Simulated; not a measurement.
# Simulated STM of Fe monolayer on Cu(100), started antiferromagnetic, part 3 of 3

Wanted: filled- and empty-state images of Fe monolayer on Cu(100), started antiferromagnetic.

Plane-wave DFT, PBE, built-in PAW (the session's first sound run).

So far, work function, upper face (eV): step 2 (relaxation, PBE) 4.65; step 3 (band densities for the images, PBE) 4.64; step 4 (another functional: hamiltonian.xc = "rpbe") 4.49; step 5 (another functional: hamiltonian.xc = "lda") 4.97.

In doubt: warnings of the run leave room for a lower electronic state, so energies may not be the lowest and differences between runs may mislead.

## (6) Varying the input

This step: plane-wave DFT, PBE, built-in PAW; Tersoff-Hamann images.

A run with a changed input: it repeats the earlier run that gave the images with kpoints.mp_grid.grid from [16, 16, 1] to [4, 4, 1]; its output block differs too.

Contents of input.yaml:

```yaml
crystal:
  lattice:
    - [3.61, 0.0, 0.0]
    - [0.0, 3.61, 0.0]
    - [0.0, 0.0, 24.22]
  atoms:
    - { symbol: Cu, position: [0.0, 0.0, 0.3509496284] }
    - { symbol: Cu, position: [0.5, 0.5, 0.3509496284] }
    - { symbol: Cu, position: [0.0, 0.5, 0.4254748142] }
    - { symbol: Cu, position: [0.5, 0.0, 0.4254748142] }
    - { symbol: Cu, position: [0.0, 0.0, 0.5010545513] }
    - { symbol: Cu, position: [0.5, 0.5, 0.5010545371] }
    - { symbol: Cu, position: [0.0, 0.5, 0.5773805085] }
    - { symbol: Cu, position: [0.5, 0.0, 0.5773805085] }
    - { symbol: Fe, position: [0.0, 0.0, 0.6526534968], spin: 3.0 }
    - { symbol: Fe, position: [0.5, 0.5, 0.6526536572], spin: -3.0 }
magnetization:
  spin_polarized: true
kpoints:
  mp_grid: { grid: [4, 4, 1] }
hamiltonian:
  xc: pbe
scf:
  occupations: { method: fermi_dirac, width: 0.05 }
  convergence: { dr2_threshold: 1.0e-09 }
  n_extra_bands: 22
efield:
  axis: 3
  dipole_correction: true
  ramp_position: 0.97
  ramp_width: 0.06
output:
  band_densities: [{ e_range: [-0.4, 0] }, { e_range: [0, 0.4] }]
  write_potential: true
  write_density: true
  volumetric_format: npy
```

Started as:

```console
$ dft run input.yaml --threads 4 --pin off --max-ram 12288MiB --backend cpu --events-out ev --progress --plain --runs-dir out
```

Wall time 4 min (4 threads of Arm Neoverse V1, shared host); peak memory 1.7 GiB; 15 min of CPU time.

| quantity | this run | earlier run | difference |
| --- | --- | --- | --- |
| work function, upper face (eV) | 4.657 | 4.639 | 0.018 |
| work function, lower face (eV) | 4.746 | 4.585 | 0.16 |
| dipole along the normal (e·Å) | 0.006362 | -0.003903 | 0.010 |
| decay constant at -0.4 V (Å⁻¹) | 1.106 | 1.135 | -0.029 |
| corrugation at -0.4 V, setpoint from 3 Å (Å) | 0.05041 | 0.01323 | 0.037 |
| corrugation at -0.4 V, setpoint from 3 Å, polarised tip (Å) | 0.1385 | 0.1410 | -0.0025 |
| decay constant at +0.4 V (Å⁻¹) | 1.221 | 1.146 | 0.075 |
| corrugation at +0.4 V, setpoint from 3 Å (Å) | 0.05694 | 0.05620 | 7.4e-4 |

What moves beyond 0.01 in its unit (for the dipole 0.5 % and 5e-5 e·Å, for corrugations under 0.1 Å a tenth of their size): dipole along the normal (+0.0103 e·Å), work function, lower face (+0.161 eV), corrugation at -0.4 V, setpoint from 3 Å (+0.0372 Å), decay constant at +0.4 V (+0.0753 Å⁻¹) and decay constant at -0.4 V (-0.029 Å⁻¹), among others.

The change shows in the results, which are not taken further.

## (7) A changed input

Another changed input: it repeats the earlier run that gave the images with efield.dipole_correction from true to false and efield.amplitude to 0.1; its output block differs too.

input.yaml: that of step 6 with these lines changed.

```diff
@@ -19,3 +19,3 @@
 kpoints:
-  mp_grid: { grid: [4, 4, 1] }
+  mp_grid: { grid: [16, 16, 1] }
 hamiltonian:
@@ -28,5 +28,6 @@
   axis: 3
-  dipole_correction: true
+  dipole_correction: false
   ramp_position: 0.97
   ramp_width: 0.06
+  amplitude: 0.1
 output:
```

Wall time 4.3 min (4 threads); peak memory 3.4 GiB; 17 min of CPU time.

| quantity | this run | earlier run | difference |
| --- | --- | --- | --- |
| dipole along the normal (e·Å) | 0.1279 | -0.003903 | 0.13 |
| decay constant at -0.4 V (Å⁻¹) | 1.196 | 1.135 | 0.061 |
| corrugation at -0.4 V, setpoint from 3 Å (Å) | 0.01341 | 0.01323 | 1.8e-4 |
| corrugation at -0.4 V, setpoint from 3 Å, polarised tip (Å) | 0.1415 | 0.1410 | 4.8e-4 |
| decay constant at +0.4 V (Å⁻¹) | 1.211 | 1.146 | 0.065 |
| corrugation at +0.4 V, setpoint from 3 Å (Å) | 0.05944 | 0.05620 | 0.0032 |

The applied field differs between the two, so the dipoles differ in any case.

With the dipole correction off, the periodic images add a field of their own to the typed one.

Besides the dipole, what moves beyond 0.01 in its unit (for the dipole 0.5 % and 5e-5 e·Å, for corrugations under 0.1 Å a tenth of their size): decay constant at +0.4 V (+0.0654 Å⁻¹) and decay constant at -0.4 V (+0.061 Å⁻¹).

These numbers are not those of the isolated slab.

## (8) Outcome

| Quantity | Value |
| --- | --- |
| work function | 4.64 eV |
| filled states, sample bias -0.05 V, setpoint the mean density at 3 Å | corrugation 0.13 Å, highest over Cu |
| filled states, sample bias -0.05 V, setpoint the mean density at 4.5 Å | corrugation 0.047 Å, highest over Cu |
| filled states, sample bias -0.4 V, setpoint the mean density at 3 Å | corrugation 0.013 Å, highest over Cu |
| filled states, sample bias -0.4 V, setpoint the mean density at 4.5 Å | corrugation 0.0053 Å, too flat to name a site |
| filled states, sample bias -1.2 V, setpoint the mean density at 3 Å | corrugation 0.036 Å, highest over Fe |
| filled states, sample bias -1.2 V, setpoint the mean density at 4.5 Å | corrugation 0.0063 Å, too flat to name a site |
| empty states, sample bias +0.05 V, setpoint the mean density at 3 Å | corrugation 0.13 Å, highest over Cu |
| empty states, sample bias +0.05 V, setpoint the mean density at 4.5 Å | corrugation 0.054 Å, highest over Cu |
| empty states, sample bias +0.4 V, setpoint the mean density at 3 Å | corrugation 0.056 Å, highest over Cu |
| empty states, sample bias +0.4 V, setpoint the mean density at 4.5 Å | corrugation 0.028 Å, highest over Cu |
| empty states, sample bias +1.2 V, setpoint the mean density at 3 Å | corrugation 0.058 Å, highest over Fe |
| empty states, sample bias +1.2 V, setpoint the mean density at 4.5 Å | corrugation 0.0065 Å, too flat to name a site |

**Reading.** The bright spots lie over Cu or, by bias and height, over Fe in the filled states and over Cu or, by bias and height, over Fe in the empty states, with corrugations from 0.0053 to 0.13 Å. Between 3 and 5 Å the density falls as exp(−2κz) with κ from 1.03 to 1.33 Å⁻¹, so the current drops by a factor of 7.8 to 14 per ångström. A spin-polarised tip changes the corrugation; over all biases run the largest change is from 0.054 to 0.23 Å. Atoms of opposite moment, alike to a plain tip, then look different. Windows of 0.1 eV or less hold few states of the mesh, so their images are sensitive to sampling. The Tersoff-Hamann model takes an s-wave tip and leaves out forces between tip and sample. The in-plane cell was held at the value typed in, not relaxed. The program found another magnetic order that lies lower in at least one run, so the order shown is not the ground state. The program flags that a lower electronic or magnetic state may exist in some of these runs, so differences between them are in doubt.

[Logs are printed without paths, hosts, clocks, repeated set-up lines and the standing remarks that a program may print on its own settings, such as how far it seeks lower states.]

[Hosts, paths, dates, database ids (printed as entryN), source tags and the programs' standing remarks are cut or masked in the printed files.]
